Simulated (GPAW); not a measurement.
# A GW run on MgI2 (1T monolayer) in GPAW, with inputs changed

Aim: change inputs of a GW run on MgI2 (1T monolayer) and see what moves.

Method: LDA and many-body steps on it, plane waves, in GPAW 26.7.0.

## Step 1: Starting point

The cell holds 3 atoms: 1 Mg and 2 I. Cell: a = 4.070 Å, b = 4.070 Å, c = 14.300 Å, α = 90.0°, β = 90.0°, γ = 120.0°. Vacuum lies along c.

Coordinates:

```
Mg I
1.0
     4.06971    0.00000    0.00000
    -2.03486    3.52447    0.00000
     0.00000    0.00000   14.30000
Mg I
1 2
Direct
  0.00000 0.00000 0.50000
  0.33333 0.66667 0.61564
  0.66667 0.33333 0.38436
```

The structure was relaxed with LDA. The runs that relaxed it are not among those shown. Spin-orbit coupling is left out unless a step names it.

## Step 2: Base

This step: GPAW 26.7.0; G0W0 on LDA, plane waves, PAW.

G0W0 replaces the xc potential by the self-energy, built once from these orbitals. Only a window of levels is corrected, while the sums run over the empty bands that the input names.

The input, run.py:

```python
import json
import numpy as np
from gpaw.mpi import world
from gpaw.response.g0w0 import G0W0

gw = G0W0('full.gpw',
    filename='gw',
    kpts=[0, 6],
    bands=(10, 14),
    ecut=24,
    nbands=54,
    truncation='2D',
    integrate_gamma='sphere',
    q0_correction=True,
    frequencies={'type': 'nonlinear', 'domega0': 0.15, 'omega2': 15.0},
    eta=0.1,
    nblocksmax=True)
gw.calculate()
res = {mode: {k: v for k, v in r.items() if k != 'sigma_eskwn'}
       for mode, r in gw.all_results.items()}

if world.rank == 0:
    with open('result.json', 'w') as f:
        json.dump(res, f, default=lambda x: x.tolist())
```

Run with:

```
> mpirun -n 8 gpaw python run.py
```

Numbers of over 12 decimals in the logs are rounded to 6 here.

What it wrote:

```text
Using integrator: PointIntegrator
NonLinearFrequencyDescriptor(from 0.000 to 97.423 eV, 177 points)
Nonperiodic BCs:  [False False  True]
Using integrator: PointIntegrator
NonLinearFrequencyDescriptor(from 0.000 to 97.423 eV, 177 points)
Nonperiodic BCs:  [False False  True]
Applying analytical 2D correction to W:
    Evaluating Gamma point contribution to W on a 23x23x1 grid
  ___  _ _ _
 |   || | | |
 | | || | | |
 |__ ||_____|
 |___|

BZ k-points: Symmetries present (total): 12

  [... matrices ...]
36 k-points: 6 x 6 x 1 Monkhorst-Pack grid + [1/12,1/12,0.000000]
7 k-points in the irreducible part of the Brillouin zone
       k-points in crystal coordinates                weights
   0:     0.00000000    0.00000000    0.00000000          1/36
   1:     0.16666667    0.00000000    0.00000000          6/36
   2:     0.33333333   -0.16666667    0.00000000          6/36
   3:     0.33333333    0.00000000    0.00000000          6/36
   4:     0.33333333    0.33333333    0.00000000          2/36
   5:     0.50000000    0.33333333    0.00000000         12/36
   6:     0.50000000    0.50000000    0.00000000          3/36

Distributing spins, k-points and bands (1 x 2 x 4) over 1 process
Number of blocks: 8

Quasi particle states:
k-points (IBZ indices): [0, 6]
Band range: (10, 14)
  [... matrices ...]
Computational parameters:
Plane wave cut-off: 24 eV
Number of bands: 54
Coulomb cutoff: 2D
Broadening: 0.1 eV

fxc modes: GW
Kernel: RPA
Using full-frequency real axis integration
Summing all q:

Calculating screened Coulomb potential
2D Coulomb truncation
NonLinearFrequencyDescriptor(from 0.000 to 97.423 eV, 177 points)
Removing empty qpoint cache files...

Calculating chi0 body with:
    Ground state adapter containing:
    Number of spins: 1
    Number of kpoints: 36
    Number of irreducible kpoints: 7
    Number of completely occupied states: 12
    Number of partially occupied states: 12
    Occupied states memory: 5.126953125 M / cpu

    Linear response parametrization:
    q_c: [1.3877787807814457e-17, 1.3877787807814457e-17, 0.0]
    Number of frequency points: 177
    Planewave cutoff: 24.0
    Number of bands: 54
    Number of planewaves: 65
    Broadening (eta): 0.1
    comm.size: 8
    kncomm.size: 1
    blockcomm.size: 8

    Memory estimate of potentially large arrays:
        chi0_wGG: 1.426363 M / cpu
Integrating chi0 body.

Symmetries of q_c:
    Direct symmetries (Uq -> q): 12
    Indirect symmetries (TUq -> q): 0
In total 12 allowed symmetries.

  [... matrices ...]
7 groups of equivalent kpoints. 80.555556% reduction.

Integral kind: spectral function
Integrating chi0 head and wings.

Symmetries of q_c:
    Direct symmetries (Uq -> q): 12
    Indirect symmetries (TUq -> q): 0
In total 12 allowed symmetries.

  [... matrices ...]
7 groups of equivalent kpoints. 80.555556% reduction.

Integral kind: spectral function wings

Calculating chi0 body with:
    Ground state adapter containing:
    Number of spins: 1
    Number of kpoints: 36
    Number of irreducible kpoints: 7
    Number of completely occupied states: 12
    Number of partially occupied states: 12
[... the further q-points ...]

Results:
f:      Occupation numbers
eps:     KS-eigenvalues [eV]
vxc:     KS vxc [eV]
exx:     Exact exchange [eV]
sigma:   Self-energies [eV]
dsigma:  Self-energy derivatives
Z:       Renormalization factors
qp:      QP-energies [eV]

k-point 0 (0): (0.000, 0.000, 0.000)                GW
band       f     eps     vxc     exx   sigma  dsigma       Z      qp
                                                                   GW
  10   1.000  -2.167 -15.486 -17.881   1.920  -0.232   0.812  -2.552
  11   1.000  -2.167 -15.486 -17.881   1.920  -0.232   0.812  -2.552
  12   0.000   1.900 -10.723  -6.459  -2.217  -0.193   0.838   3.617
  13   0.000   2.666 -10.398  -5.880  -2.429  -0.204   0.831   4.401

k-point 1 (6): (0.500, 0.500, 0.000)                GW
band       f     eps     vxc     exx   sigma  dsigma       Z      qp
                                                                   GW
  10   1.000  -3.004 -14.227 -17.044   2.002  -0.246   0.802  -3.659
  11   1.000  -2.690 -14.874 -17.487   1.988  -0.240   0.806  -3.194
  12   0.000   1.379 -10.614  -6.311  -2.193  -0.206   0.829   3.128
  13   0.000   3.175  -9.911  -5.522  -2.346  -0.201   0.833   4.876
```

Run time: 50 s. Hardware: 8 MPI ranks of Arm Neoverse V1, shared host; peak memory 2.3 GiB; 5.2 min of CPU time.

Numbers from this step:

```
G0W0 gap on the points computed              : 5.681 eV
least direct G0W0 gap on the computed points : 6.169 eV
Z at the valence top                         : 0.8116
Z at the conduction bottom                   : 0.8292
starting gap on the mesh                     : 3.545 eV
k of the valence top                         : 0, 0, 0
k of the conduction bottom                   : 0.5, 0.5, 0
```

The gap on the mesh goes from 3.55 eV to 5.68 eV, a correction of +2.14 eV.

## Step 3: Response cutoff of 2 eV

run.py: that of step 2 with these lines changed.

```diff
@@ -9,4 +9,4 @@
     bands=(10, 14),
-    ecut=24,
-    nbands=54,
+    ecut=2,
+    nbands=32,
     truncation='2D',
```

Run with:

```
> mpirun -n 8 gpaw python run.py
```

What it wrote:

```text

--- the script ended with ---
AssertionError
```

Wall time 19 s (8 MPI ranks); peak memory 1.5 GiB.

The run stopped with an error after 19 s.

The fault put into this input: response cutoff of 2 eV.

## Step 4: Side by side

Times are wall times on 8 MPI ranks of Arm Neoverse V1, shared host, good to a factor of about two.

```
 run   mesh  bands  screening cutoff (eV)  DFT gap (eV)  gap on the mesh (eV)  direct (eV)  time
base  6×6×1     54                     24         3.545                 5.681        6.169  50 s
```

## Step 5: Summary of results

```yaml
base: 5.681 eV
known_limits: not at the basis limit; no spin-orbit coupling
```

In words: Bands and cutoff are finite, so the gap is not at the basis limit. The miss can reach some tenths of an eV and take either sign; the mesh is an error of its own. These stock PAW sets were not made for GW; the filled d or f shell of I lies in the frozen core, which bears on start and correction. In the G0W0 run levels were corrected at 2 k points alone, so a gap called «on the mesh» is the least over those, and an edge elsewhere would be missed. Mesh or cutoff lie under what a gap needs, so these runs test behaviour and cost; their gaps are not to be quoted. The many-body steps are scalar-relativistic: spin-orbit coupling is not in them.

[Paths, hosts, dates, memory and timing lines, banners, echoed tables and standing remarks are left out of the program output.]

[Logs are printed without paths, hosts, clocks, repeated set-up lines and the standing remarks that a program may print on its own settings, such as how far it seeks lower states.]

[Runs of the session that timed out or met a known fault of the program may be left out.]

[Hosts, paths, dates, database ids (printed as entryN), source tags and the programs' standing remarks are cut or masked in the printed files.]
